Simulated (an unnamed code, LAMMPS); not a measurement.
**Rapidly quenched Al54Cu46 (at. %) (111 atoms): a short ab initio trajectory**

How do the atoms of rapidly quenched Al54Cu46 (at. %) (111 atoms) move, and what local order do they keep?

Program: the unnamed code. Level of theory: Kohn-Sham DFT, PBE, PAW (set soft_2), plane waves. Results are calculated unless marked as measured.

## 1. Starting point

The cell holds 111 atoms: 60 Al and 51 Cu. Its edges and angles: a = 11.739 Å, b = 11.739 Å, c = 11.739 Å, α = 90.0°, β = 90.0°, γ = 90.0°. It derives from Al20Cu17. 111 atoms (60 Al, 51 Cu) placed at random at 4.5 g/cm³, melted at 1800 K for 10 ps at fixed volume with the EAM Al-Cu potential (Cai and Ye, Phys. Rev. B 54, 8398 (1996)). Quenched from 1300 K to 300 K at 500 K/ps and zero pressure, held 5 ps, then minimised at fixed cell.

Limits known from the start: The quench rate of 500 K/ps is orders of magnitude faster than experiment, which tends to freeze in extra defects. The network of bonds at the start is that of the classical potential that made the cell. The electron count is odd and the run has no spin polarisation.

## 2. How the cell was made

A classical potential makes the cell.

This step: classical MD, EAM Al-Cu potential (Cai and Ye, Phys. Rev. B 54, 8398 (1996)) (LAMMPS 22 Jul 2025 - Update 4).

in.lmp reads:

```
# melt-quench of Al60Cu51
units metal
atom_style atomic
boundary p p p
region box block 0 12.1529 0 12.1529 0 12.1529
create_box 2 box
mass 1 26.9815   # Al
mass 2 63.5460   # Cu
create_atoms 1 random 60 487918 NULL overlap 1.82 maxtry 2000
create_atoms 2 random 51 487925 NULL overlap 1.82 maxtry 2000
pair_style eam/alloy
pair_coeff * * AlCu.eam.alloy Al Cu
neigh_modify delay 0 every 1 check yes
thermo_style custom step time temp pe press density
thermo_modify norm yes
timestep 0.002
thermo 100
min_style cg
minimize 1e-4 1e-4 200 2000
reset_timestep 0
velocity all create 1800 487919 mom yes dist gaussian
fix lim all nve/limit 0.05
fix lan all langevin 1800 1800 0.2 487920 zero yes
thermo 500
run 1000 post no
unfix lim
unfix lan
thermo 833
fix md all nvt temp 1800 1800 0.2
run 5000 post no
unfix md
thermo 833
fix md all npt temp 1800 1300 0.2 iso 0 0 2
run 2500 post no
# [... 13 lines left out ...]
thermo 1250
fix md all npt temp 300 300 0.2 iso 0 0 2
run 2500 post no
unfix md
thermo 100
min_style cg
minimize 0 1e-3 2000 20000
write_dump all custom glass.dump id type xs ys zs modify sort id
```

Command:

```bash
$ lmp -in in.lmp -log none -nocite
```

Numbers of over 12 decimals in the logs are rounded to 6 here.

Log:

```text
LAMMPS (22 Jul 2025 - Update 4)
Created orthogonal box = (0 0 0) to (12.1529 12.1529 12.1529)
Created 60 atoms
Created 51 atoms
   Step          Time           Temp          PotEng         Press         Density
         0   0              0             -2.142614       357562.54      4.4959828
        71   0.142          0             -3.4904284     -82352.368      4.4959828
Minimization stats:
  Stopping criterion = energy tolerance
  Energy initial, next-to-last, final =
     -2.14261399701565  -3.49009407007833  -3.49042841397519
  Force two-norm initial, final = 76.020568 0.41619604
[... 48 lines left out ...]
     16250   32.5           305.75863     -3.5182939      5545.7796      4.9993125
     17000   34             321.48914     -3.5218306      1582.5752      4.987952
   Step          Time           Temp          PotEng         Press         Density
     17000   34             321.48914     -3.5218306      1582.5752      4.987952
     17020   34.04          321.48914     -3.5593135     -14185.688      4.987952
Minimization stats:
  Stopping criterion = linesearch alpha is zero
  Energy initial, next-to-last, final =
     -3.52183057619439   -3.5593135311525   -3.5593135311525
  Force two-norm initial, final = 6.2739533 0.088651638
  Iterations, force evaluations = 20 63
```

## 3. Dynamics at 300 K

Without a thermostat the total energy must stay constant, which tests forces and time step. The time step is 2.0 fs.

input.yaml reads:

```yaml
crystal:
  lattice:
    - [11.73944, 0.0, 0.0]
    - [0.0, 11.73944, 0.0]
    - [0.0, 0.0, 11.73944]
  atoms:
    - { symbol: Al, position: [0.0075, 0.47636, 0.82603] }
    - { symbol: Al, position: [0.31952, 0.83102, 0.81302] }
    - { symbol: Al, position: [0.03381, 0.71493, 0.46752] }
    - { symbol: Al, position: [0.18965, 0.22442, 0.06079] }
    - { symbol: Al, position: [0.21344, 0.17683, 0.64583] }
    - { symbol: Al, position: [0.61854, 0.81864, 0.57203] }
    - { symbol: Al, position: [0.75475, 0.69604, 0.02042] }
    - { symbol: Al, position: [0.59861, 0.72891, 0.18222] }
    - { symbol: Al, position: [0.32554, 0.93236, 0.30626] }
    - { symbol: Al, position: [0.60157, 0.05185, 0.61493] }
    - { symbol: Al, position: [0.88422, 0.90706, 0.92639] }
    - { symbol: Al, position: [0.06452, 0.36336, 0.6125] }
    - { symbol: Al, position: [0.49407, 0.77303, 0.39188] }
    - { symbol: Al, position: [0.72783, 0.78411, 0.80061] }
    - { symbol: Al, position: [0.02844, 0.97758, 0.16186] }
    - { symbol: Al, position: [0.4431, 0.22934, 0.62675] }
    - { symbol: Al, position: [0.05701, 0.6264, 0.25528] }
    - { symbol: Al, position: [0.72974, 0.13537, 0.27089] }
    - { symbol: Al, position: [0.77238, 0.90583, 0.19781] }
    - { symbol: Al, position: [0.28931, 0.37712, 0.53584] }
    - { symbol: Al, position: [0.24409, 0.51857, 0.35291] }
    - { symbol: Al, position: [0.82912, 0.74762, 0.57504] }
    - { symbol: Al, position: [0.11733, 0.40424, 0.18951] }
    - { symbol: Al, position: [0.47473, 0.91005, 0.13298] }
    - { symbol: Al, position: [0.98786, 0.21141, 0.2127] }
    - { symbol: Al, position: [0.82735, 0.64166, 0.22809] }
    - { symbol: Al, position: [0.66739, 0.50012, 0.13866] }
    - { symbol: Al, position: [0.5703, 0.34777, 0.99853] }
    - { symbol: Al, position: [0.25553, 0.06134, 0.86569] }
    - { symbol: Al, position: [0.11561, 0.86208, 0.92204] }
    - { symbol: Al, position: [0.78876, 0.56375, 0.75003] }
    - { symbol: Al, position: [0.65205, 0.56187, 0.57075] }
    - { symbol: Al, position: [0.17161, 0.79782, 0.64141] }
    - { symbol: Al, position: [0.32822, 0.16563, 0.43685] }
    - { symbol: Al, position: [0.84462, 0.08413, 0.06848] }
    - { symbol: Al, position: [0.23714, 0.97361, 0.53233] }
    - { symbol: Al, position: [0.77223, 0.16038, 0.49274] }
    - { symbol: Al, position: [0.98632, 0.93548, 0.53699] }
    - { symbol: Al, position: [0.50808, 0.75957, 0.93192] }
    - { symbol: Al, position: [0.09435, 0.24696, 0.82238] }
    - { symbol: Al, position: [0.74082, 0.22764, 0.92696] }
    - { symbol: Al, position: [0.9555, 0.52602, 0.06758] }
    - { symbol: Al, position: [0.52724, 0.17597, 0.82775] }
    - { symbol: Al, position: [0.17222, 0.44154, 0.96387] }
    - { symbol: Al, position: [0.36215, 0.38787, 0.06422] }
    - { symbol: Al, position: [0.43329, 0.11644, 0.235] }
    - { symbol: Al, position: [0.72, 0.35613, 0.36247] }
    - { symbol: Al, position: [0.96155, 0.29683, 0.00031] }
    - { symbol: Al, position: [0.60828, 0.10749, 0.07539] }
    - { symbol: Al, position: [0.83682, 0.40009, 0.57473] }
    - { symbol: Al, position: [0.25554, 0.99613, 0.08624] }
    - { symbol: Al, position: [0.64215, 0.38702, 0.77224] }
    - { symbol: Al, position: [0.62167, 0.5623, 0.35611] }
    - { symbol: Al, position: [0.44175, 0.50287, 0.25036] }
    - { symbol: Al, position: [0.81119, 0.96871, 0.67546] }
    - { symbol: Al, position: [0.25612, 0.74577, 0.4182] }
    - { symbol: Al, position: [0.95662, 0.16177, 0.62481] }
    - { symbol: Al, position: [0.43446, 0.46441, 0.85222] }
    - { symbol: Al, position: [0.93291, 0.67813, 0.8916] }
    - { symbol: Al, position: [0.1862, 0.57479, 0.5696] }
    - { symbol: Cu, position: [0.34258, 0.62651, 0.70537] }
    - { symbol: Cu, position: [0.02938, 0.48265, 0.42972] }
    - { symbol: Cu, position: [0.53768, 0.89128, 0.75824] }
    - { symbol: Cu, position: [0.46588, 0.58985, 0.05554] }
    - { symbol: Cu, position: [0.18957, 0.11972, 0.26386] }
    - { symbol: Cu, position: [0.71883, 0.76024, 0.3761] }
    - { symbol: Cu, position: [0.07759, 0.00431, 0.74024] }
    - { symbol: Cu, position: [0.68717, 0.02406, 0.84848] }
    - { symbol: Cu, position: [0.79222, 0.44713, 0.9476] }
    - { symbol: Cu, position: [0.40248, 0.17282, 0.02166] }
    - { symbol: Cu, position: [0.90208, 0.42989, 0.26233] }
    - { symbol: Cu, position: [0.55753, 0.16952, 0.41637] }
    - { symbol: Cu, position: [0.8402, 0.57383, 0.43539] }
    - { symbol: Cu, position: [0.62998, 0.32219, 0.5627] }
    - { symbol: Cu, position: [0.39705, 0.8044, 0.59882] }
    - { symbol: Cu, position: [0.92198, 0.04859, 0.34748] }
    - { symbol: Cu, position: [0.46822, 0.45446, 0.64011] }
    - { symbol: Cu, position: [0.97249, 0.81171, 0.73041] }
    [... 27 atom lines left out ...]
    - { symbol: Cu, position: [0.7643, 0.94779, 0.45046] }
    - { symbol: Cu, position: [0.45356, 0.98029, 0.48128] }
    - { symbol: Cu, position: [0.62179, 0.5678, 0.90705] }
    - { symbol: Cu, position: [0.32306, 0.3093, 0.26482] }
    - { symbol: Cu, position: [0.05466, 0.07483, 0.96794] }
    - { symbol: Cu, position: [0.87628, 0.32255, 0.77719] }
kpoints:
  mp_grid: { grid: [1, 1, 1] }
hamiltonian:
  xc: pbe
scf:
  occupations: { method: methfessel_paxton, width: 0.15 }
output:
  forces: true
md:
  timestep: 2.0
  n_steps: 98
  ensemble: nve
  temperature: 300
  initial_velocities: maxwell_boltzmann
  seed: 222
```

Command:

```bash
$ dft run input.yaml --threads 32 --pin off --max-ram 143360MiB --backend cuda --events-out ev --progress --plain --runs-dir out
```

Log:

```text
Warning: md: disabling space-group detection — thermal motion breaks the input geometry's symmetry, so no spatial operation reduces the k-mesh or symmetrises the density; time reversal is kept, so that k and −k are solved as one point where they differ and the mesh holds both, and exact exchange and, on two spinor components, a DFT+U term hold to it where the run has them: [...]
Engine: dft, aarch64-unknown-linux-gnu
Pseudopotentials: kind: paw
Pseudopotential: Al, paw, valence charge 3, recommended cutoff 420 eV (normal), Al.paw
Pseudopotential: Cu, paw, valence charge 19, recommended cutoff 420 eV (normal), Cu.paw
[... 5 lines on functional and potentials left out ...]
device memory: the entry about to start is reckoned to put 4.9 GiB on a device that reports 182.5 GiB free
GPU FFT provider: cuFFT
GPU libraries: cuBLAS 13.8.1, cuFFT 12.4.0, cuSOLVER 12.3.2
GPU matrix products: emulated (plane waves: as basis.precision tells), large ones in fixed point in workspaces of 1.00 GiB
Crystal: 111 atoms, lattice volume = 1617.864 Å³
Basis set: ecut = 420 eV, 31463 PW (Γ), exchange–correlation on 160×160×160 points (8 copies of the dense FFT grid, shifted against one another)
Bands: 690, of which v1, the nominal top of the filled ones, is band 575 counted from 1 (574 counted from 0)
Symmetry: 1 space group operations
k-points: 1
[... 5 lines on functional and potentials left out ...]
Initial density: superposition of atomic densities (neutral atoms: chi_scale 0, normalization atom), corrected by the library's trained network
Initial wavefunctions: pseudopotential atomic-orbital guess
GPU buffer pool allocated for 512000 grid points (all kernels)
GPU transforms: local potential and band sums: pruned to the plane-wave sphere, on 80×80×80
Functional: x = pbe(κ = 0.804, μ = 0.219515), c = pbe(β = 0.066725)
SCF iter   1: F=—  HF=-370129.456098 eV  |F-HF|=—  |Δ(HF+E_count)|=         —  Δρ=5.08e-3  dr2=1.25e0  ethr=1.77e-3  ⟨swp⟩=7.0  Hψ=2849  notcnv=0
preconditioner: auto → Kerker (q_TF=auto, 2.577 Å⁻¹)  [metal: Δε(μ)=0.035 eV  Ē_g=6.523 eV  σ=0.150 eV  W_gap=0.19  n_scr=460 (ndim 8)  ℏωp=25.1 eV  f_vac=0.000  D(μ)=44.79/eV (n_scr^D=304)]
SCF iter   2: F=—  HF=-370129.345155 eV  |F-HF|=—  |Δ(HF+E_count)|=   1.11e-1  S|Δr|=    0.00e0  Δρ=3.06e-3  dr2=5.50e-1  ethr=1.09e-4  ⟨swp⟩=1.0  Hψ=794  notcnv=0
SCF iter   3: F=—  HF=-370129.278543 eV  |F-HF|=—  |Δ(HF+E_count)|=   6.66e-2  S|Δr|=    0.00e0  Δρ=2.65e-3  dr2=9.79e-2  ethr=4.79e-5  ⟨swp⟩=2.0  Hψ=947  notcnv=0
SCF iter   4: F=—  HF=-370129.269864 eV  |F-HF|=—  |Δ(HF+E_count)|=   8.68e-3  S|Δr|=    0.00e0  Δρ=4.26e-4  dr2=5.22e-3  ethr=8.52e-6  ⟨swp⟩=3.0  Hψ=1081  notcnv=0
SCF iter   5: F=—  HF=-370129.246573 eV  |F-HF|=—  |Δ(HF+E_count)|=   2.33e-2  S|Δr|=    0.00e0  Δρ=1.29e-4  dr2=7.65e-4  ethr=4.54e-7  ⟨swp⟩=2.0  Hψ=936  notcnv=0
SCF iter   6: F=—  HF=-370129.246529 eV  |F-HF|=—  |Δ(HF+E_count)|=   4.44e-5  S|Δr|=    0.00e0  Δρ=1.23e-4  dr2=2.13e-4  ethr=6.66e-8  ⟨swp⟩=2.0  Hψ=972  notcnv=0
SCF iter   7: F=—  HF=-370129.246403 eV  |F-HF|=—  |Δ(HF+E_count)|=   1.26e-4  S|Δr|=    0.00e0  Δρ=5.00e-5  dr2=5.09e-5  ethr=1.85e-8  ⟨swp⟩=2.0  Hψ=1172  notcnv=0
SCF iter   8: F=—  HF=-370129.260256 eV  |F-HF|=—  |Δ(HF+E_count)|=   1.39e-2  S|Δr|=    0.00e0  Δρ=1.75e-5  dr2=9.58e-6  ethr=4.43e-9  ⟨swp⟩=2.0  Hψ=1062  notcnv=0  defer=3
SCF iter   9: F=—  HF=-370129.260255 eV  |F-HF|=—  |Δ(HF+E_count)|=   9.97e-7  S|Δr|=    0.00e0  Δρ=8.72e-6  dr2=1.33e-6  ethr=8.34e-10  ⟨swp⟩=2.0  Hψ=876  notcnv=0  defer=3
SCF iter  10: F=—  HF=-370129.260255 eV  |F-HF|=—  |Δ(HF+E_count)|=   1.29e-7  S|Δr|=    0.00e0  Δρ=5.34e-6  dr2=5.26e-7  ethr=1.16e-10  ⟨swp⟩=2.0  Hψ=1172  notcnv=0  defer=3
SCF iter  11: F=-370129.260255 eV  HF=-370129.260255 eV  |F-HF|=4.88e-8  |Δ(HF+E_count)|=   8.27e-8  S|Δr|=    0.00e0  Δρ=8.90e-7  dr2=5.33e-8  ethr=8.70e-12  ⟨swp⟩=2.0  Hψ=1863  notcnv=0
SCF 1 converged in 11 iterations: F = -370129.260255 eV  dr2 = 5.33e-8
  greatest PAW one-centre occupation: 1.000 electrons in one spin orbital (limit 2), on the Cu atom at site 80 (counted from 0), in its partial waves of l = 0
md step     0: t =     0.00 fs  T =   300.0 K  F+E_penalty+E_count = -370129.26025481 eV  E_kin = 4.265580 eV  conserved = -370124.99467485 eV  (11 SCF iters)
[... from here on, the SCF cycles and remarks between the steps are left out ...]
md step     1: t =     2.00 fs  T =   301.1 K  F+E_penalty+E_count = -370129.27519663 eV  E_kin = 4.280518 eV  conserved = -370124.99467878 eV  (9 SCF iters)
md step     2: t =     4.00 fs  T =   300.6 K  F+E_penalty+E_count = -370129.26944475 eV  E_kin = 4.274800 eV  conserved = -370124.99464487 eV  (9 SCF iters)
md step     4: t =     8.00 fs  T =   295.7 K  F+E_penalty+E_count = -370129.19909179 eV  E_kin = 4.204623 eV  conserved = -370124.99446849 eV  (8 SCF iters)
md step     6: t =    12.00 fs  T =   286.1 K  F+E_penalty+E_count = -370129.06172617 eV  E_kin = 4.067563 eV  conserved = -370124.99416274 eV  (3 SCF iters)
md step     8: t =    16.00 fs  T =   273.2 K  F+E_penalty+E_count = -370128.87842300 eV  E_kin = 3.884664 eV  conserved = -370124.99375947 eV  (4 SCF iters)
md step    10: t =    20.00 fs  T =   259.0 K  F+E_penalty+E_count = -370128.67632207 eV  E_kin = 3.683005 eV  conserved = -370124.99331717 eV  (8 SCF iters)
md step    12: t =    24.00 fs  T =   245.6 K  F+E_penalty+E_count = -370128.48499004 eV  E_kin = 3.492081 eV  conserved = -370124.99290934 eV  (4 SCF iters)
md step    14: t =    28.00 fs  T =   234.9 K  F+E_penalty+E_count = -370128.33187179 eV  E_kin = 3.339270 eV  conserved = -370124.99260165 eV  (3 SCF iters)
md step    16: t =    32.00 fs  T =   228.2 K  F+E_penalty+E_count = -370128.23767037 eV  E_kin = 3.245214 eV  conserved = -370124.99245665 eV  (2 SCF iters)
md step    18: t =    36.00 fs  T =   226.5 K  F+E_penalty+E_count = -370128.21284855 eV  E_kin = 3.220351 eV  conserved = -370124.99249728 eV  (2 SCF iters)
md step    20: t =    40.00 fs  T =   229.5 K  F+E_penalty+E_count = -370128.25618108 eV  E_kin = 3.263475 eV  conserved = -370124.99270629 eV  (8 SCF iters)
md step    22: t =    44.00 fs  T =   236.5 K  F+E_penalty+E_count = -370128.35562791 eV  E_kin = 3.362588 eV  conserved = -370124.99303963 eV  (4 SCF iters)
md step    24: t =    48.00 fs  T =   246.0 K  F+E_penalty+E_count = -370128.49117496 eV  E_kin = 3.497748 eV  conserved = -370124.99342660 eV  (3 SCF iters)
md step    26: t =    52.00 fs  T =   256.4 K  F+E_penalty+E_count = -370128.63892512 eV  E_kin = 3.645106 eV  conserved = -370124.99381949 eV  (3 SCF iters)
md step    28: t =    56.00 fs  T =   265.9 K  F+E_penalty+E_count = -370128.77552436 eV  E_kin = 3.781386 eV  conserved = -370124.99413850 eV  (3 SCF iters)
md step    30: t =    60.00 fs  T =   273.4 K  F+E_penalty+E_count = -370128.88197185 eV  E_kin = 3.887621 eV  conserved = -370124.99435079 eV  (8 SCF iters)
md step    32: t =    64.00 fs  T =   277.9 K  F+E_penalty+E_count = -370128.94614972 eV  E_kin = 3.951707 eV  conserved = -370124.99444303 eV  (4 SCF iters)
md step    34: t =    68.00 fs  T =   279.2 K  F+E_penalty+E_count = -370128.96390487 eV  E_kin = 3.969498 eV  conserved = -370124.99440647 eV  (4 SCF iters)
md step    36: t =    72.00 fs  T =   277.4 K  F+E_penalty+E_count = -370128.93888429 eV  E_kin = 3.944608 eV  conserved = -370124.99427588 eV  (4 SCF iters)
md step    38: t =    76.00 fs  T =   273.4 K  F+E_penalty+E_count = -370128.88135387 eV  E_kin = 3.887291 eV  conserved = -370124.99406285 eV  (3 SCF iters)
md step    40: t =    80.00 fs  T =   268.1 K  F+E_penalty+E_count = -370128.80612597 eV  E_kin = 3.812306 eV  conserved = -370124.99382012 eV  (8 SCF iters)
md step    42: t =    84.00 fs  T =   262.8 K  F+E_penalty+E_count = -370128.72972793 eV  E_kin = 3.736136 eV  conserved = -370124.99359174 eV  (4 SCF iters)
md step    44: t =    88.00 fs  T =   258.4 K  F+E_penalty+E_count = -370128.66712463 eV  E_kin = 3.673695 eV  conserved = -370124.99342976 eV  (3 SCF iters)
[...]
md step    86: t =   172.00 fs  T =   316.9 K  F+E_penalty+E_count = -370129.49991605 eV  E_kin = 4.506279 eV  conserved = -370124.99363709 eV  (3 SCF iters)
md step    88: t =   176.00 fs  T =   317.0 K  F+E_penalty+E_count = -370129.50030804 eV  E_kin = 4.506642 eV  conserved = -370124.99366589 eV  (3 SCF iters)
md step    90: t =   180.00 fs  T =   318.2 K  F+E_penalty+E_count = -370129.51810162 eV  E_kin = 4.524331 eV  conserved = -370124.99377043 eV  (8 SCF iters)
md step    92: t =   184.00 fs  T =   320.2 K  F+E_penalty+E_count = -370129.54709437 eV  E_kin = 4.553192 eV  conserved = -370124.99390200 eV  (4 SCF iters)
md step    94: t =   188.00 fs  T =   322.5 K  F+E_penalty+E_count = -370129.57925918 eV  E_kin = 4.585247 eV  conserved = -370124.99401254 eV  (3 SCF iters)
md step    96: t =   192.00 fs  T =   324.4 K  F+E_penalty+E_count = -370129.60731122 eV  E_kin = 4.613219 eV  conserved = -370124.99409192 eV  (3 SCF iters)
md step    97: t =   194.00 fs  T =   325.2 K  F+E_penalty+E_count = -370129.61807522 eV  E_kin = 4.623959 eV  conserved = -370124.99411656 eV  (3 SCF iters)
md step    98: t =   196.00 fs  T =   325.8 K  F+E_penalty+E_count = -370129.62607633 eV  E_kin = 4.631949 eV  conserved = -370124.99412773 eV  (8 SCF iters)
SCF converged after 8 iterations
Stability not checked: this state was not tested for a lower state beside it, because cold or Methfessel-Paxton smearing, or corrected tetrahedra, fill the levels in a way that the test cannot read (fill_not_monotonic; see scf.lower_state_search)
Free energy (F): -370129.626076 eV
Harris-Foulkes:  -370129.626076 eV  (|F-HF|=6.14e-8)
Internal energy: -370129.616945 eV  (E = F + TS)
E sigma→0 (E₀):  -370129.623793 eV
Entropy (-TS):   -0.009132 eV (-0.082 meV/atom)
Fermi energy:    11.317164 eV
--- Per-component energies (eV) ---
  E_band       = -23225.080607
  E_kinetic    = 16672.751542
  E_local      = -307964.617631  (includes V_loc(G=0)·N_el)
  E_nonlocal   = 20398.000542
  E_hartree    = 139223.583280
  E_xc         = -6962.829008
  E_vxc        = -7646.791786  (∫ρ·V_xc dr)
  E_paw        = -112774.637112  (= ΣΔE_a)
  E_vpaw       = -23131.597099  (= ΣTr[D̂ρ^β])
  E_aug_tail   = 0.014196  (compensation charges beyond the density's cutoff)
  E_ewald      = -118721.882754
  E_smearing   = -0.009132  (= −TS)
  E_closure    = -0.000000  (closes the sum)
  Σ components = -370129.626076   (vs F -370129.626076, Δ=0.00e0)
--- Forces (eV/Å), atoms counted from 1 ---
[... 111 lines of forces left out ...]
  max |Σ_I F_I| component: 2.31e-5 eV/Å
--- MD trajectory: 98 steps, t = 0.0 → 196.0 fs ---
  final state: T = 325.8 K   F+E_penalty+E_count = -370129.62607633 eV   E_kin = 4.631949 eV
  conserved energy: peak-to-peak 2.225e-3 eV (2.004e-5 eV/atom) over 196.0 fs
```

Elapsed: 33 s, on 1 × NVIDIA GB200 with 32 threads of Arm Neoverse V2, shared host; peak memory 1.4 GiB.

In the SCF lines HF is the Harris–Foulkes energy and dr2 the Hartree energy of the density residual, in eV; the loop may stop once dr2 is under the threshold and the program's other checks hold. Hψ counts applications of the Hamiltonian.

That memory is the host's; the program planned up to 4.9 GiB on the GPU. Forces of this run were stored rounded, and per-atom blocks of the log weren't kept.

The program notes that it switched symmetry off.

Rows from the run:

| time (fs) | T (K) | potential (meV/atom) | conserved (meV/atom) |
| --- | --- | --- | --- |
| 0.0 | 300 | 0.0 | 0.00 |
| 12.0 | 286 | 1.8 | 0.00 |
| 28.0 | 235 | 8.4 | 0.02 |
| 40.0 | 230 | 9.0 | 0.02 |
| 52.0 | 256 | 5.6 | 0.01 |
| 64.0 | 278 | 2.8 | 0.00 |
| 80.0 | 268 | 4.1 | 0.01 |
| 92.0 | 256 | 5.7 | 0.01 |
| 104.0 | 258 | 5.4 | 0.01 |
| 116.0 | 269 | 4.0 | 0.01 |
| 132.0 | 293 | 0.9 | 0.01 |
| 144.0 | 316 | -2.0 | 0.00 |
| 156.0 | 324 | -3.1 | 0.00 |
| 168.0 | 318 | -2.3 | 0.01 |
| 184.0 | 320 | -2.6 | 0.01 |
| 196.0 | 326 | -3.3 | 0.00 |

Mean square displacement from the first frame to the last: Al 0.15 Å², Cu 0.12 Å².

(Part 1 of 2 ends here.)

[Logs are printed without paths, hosts, clocks, repeated set-up lines and the standing remarks that a program may print on its own settings, such as how far it seeks lower states.]

[Hosts, paths, dates, database ids (printed as entryN), source tags and the programs' standing remarks are cut or masked in the printed files.]
